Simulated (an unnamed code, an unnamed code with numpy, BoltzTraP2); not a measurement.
## Sr2SeO (invented, started as CuAu-ordered zincblende): |S| of electrons against n = N_ionised, fitted and tested on a withheld row

System: Sr2SeO (invented, started as CuAu-ordered zincblende), 1 O, 1 Se and 2 Sr in the cell, space group P4/mmm. Cell as run: a = 4.833, b = 4.833, c = 4.057 Å, angles 90.0, 90.0, 90.0°, 4 atoms. From the study “Sr2SeO (invented, started as CuAu-ordered zincblende): polar coupling, polarons and model mobilities”.

Method: DFT LDA, scalar-relativistic, plane waves, PAW (unnamed code). Settings shared by all rows: cutoff 420 eV. The relaxation-time mobilities include in-scattering, computed again from the inputs after a first pass without it. The continuum model cannot tell whether a carrier traps itself on a few atoms, as holes do in many halides and oxides. Two models stand side by side: the polaron model dresses the carrier and counts polar modes alone, while the relaxation-time model keeps the bare mass and adds acoustic and impurity scattering, so their mobilities need not agree. Hellwarth's formula also reads low where kT is well under the phonon energy, by about 3kT/2ħω. These are closed-form models on parabolic, isotropic bands, good for trends.

Parabolic valleys; elastic rates added, polar scattering with in-scattering (Rode's ladder).

Computed values, one withheld:

```csv
n = N_ionised (cm⁻³),|S| of electrons (μV/K)
1.000e15,932
1.000e16,734
1.000e17,?
1.000e18,347
1.000e19,177
1.000e20,59
```

Q: Choose a law, fit it, and give the withheld |S| of electrons (n = N_ionised = 1.000e17 cm⁻³).

**Law.** For a non-degenerate semiconductor the Seebeck coefficient moves by (k/e) ln 10 = 198 μV/K for each decade of carriers, a straight line in log10 n. Only rows with |S| over 200 μV/K (a picked bound, near the onset of degeneracy) and past any maximum of |S| are used. In symbols, S = c0 + c1 log10 n, with |S| of electrons in μV/K.

**Fit.** Least squares on 3 rows: the means are 16.3333 for log10 n and 671 for the value; the sums about the means are Sxx = 4.66667 and Sxy = -909. So c1 = Sxy/Sxx = -194.79 and c0 = 671 − c1 × 16.3333 = 3852.5.

```csv
n = N_ionised (cm⁻³),log10 n,computed,fit,computed − fit
1.000e15,15,932,930.7,1.3
1.000e16,16,734,735.9,-1.9
1.000e18,18,347,346.3,0.7
```

The slope is -195 μV/K a decade, 98 % of the non-degenerate 198.

**Prediction.** At n = N_ionised = 1.000e17 cm⁻³, log10 n = 17, so the law predicts 541.1 μV/K. The computed value is 537 μV/K, 4.1 below the prediction (0.8 % of it). The row lies between fitted rows, so this is an interpolation.

Wall times in the study that this comes from, which may hold more runs than are used here (LDA, Sr2SeO, 4 atoms), all on 2 threads of Intel Xeon Platinum 8559C (Emerald Rapids), shared host:

| program | run | k-mesh | cutoff | dense mesh | runs | wall time |
| --- | --- | --- | --- | --- | --- | --- |
| unnamed code | SCF | 4×4×4 | 420 eV | – | 1 | 2.3 s |
| unnamed code | cell relaxation | 4×4×4 | 420 eV | – | 1 | 13 s |
| unnamed code | cell relaxation | 6×6×6 | 420 eV | – | 1 | 1.7 min |
| unnamed code | cell relaxation | 6×6×8 | 420 eV | – | 2 | 9.3 to 27 s each |
| unnamed code | SCF, dense-mesh levels and bands, from a saved state | 6×6×8 | 420 eV | 12×12×14 | 1 | 18 s |
| unnamed code | SCF and states at listed k-points, from a saved state | 6×6×8 | 420 eV | – | 1 | 17 s |
| BoltzTraP2 | BoltzTraP2 interpolation and integration | – | – | 12×12×14 | 1 | 6 s |
| unnamed code | relaxation of atoms and states at listed k-points | 6×6×6 | 420 eV | – | 6 | 5.7 to 9.9 s each |
| unnamed code | SCF | 6×6×6 | 420 eV | – | 1 | 4.5 s |
| unnamed code | DFPT phonons | 6×6×8 | 420 eV | – | 1 | 2 min |

[Launcher and loader lines and one remark on files are left out of these logs.]

[Logs are printed without paths, hosts, clocks, repeated set-up lines and the standing remarks that a program may print on its own settings, such as how far it seeks lower states.]

[Hosts, paths, dates, database ids (printed as entryN), source tags and the programs' standing remarks are cut or masked in the printed files.]
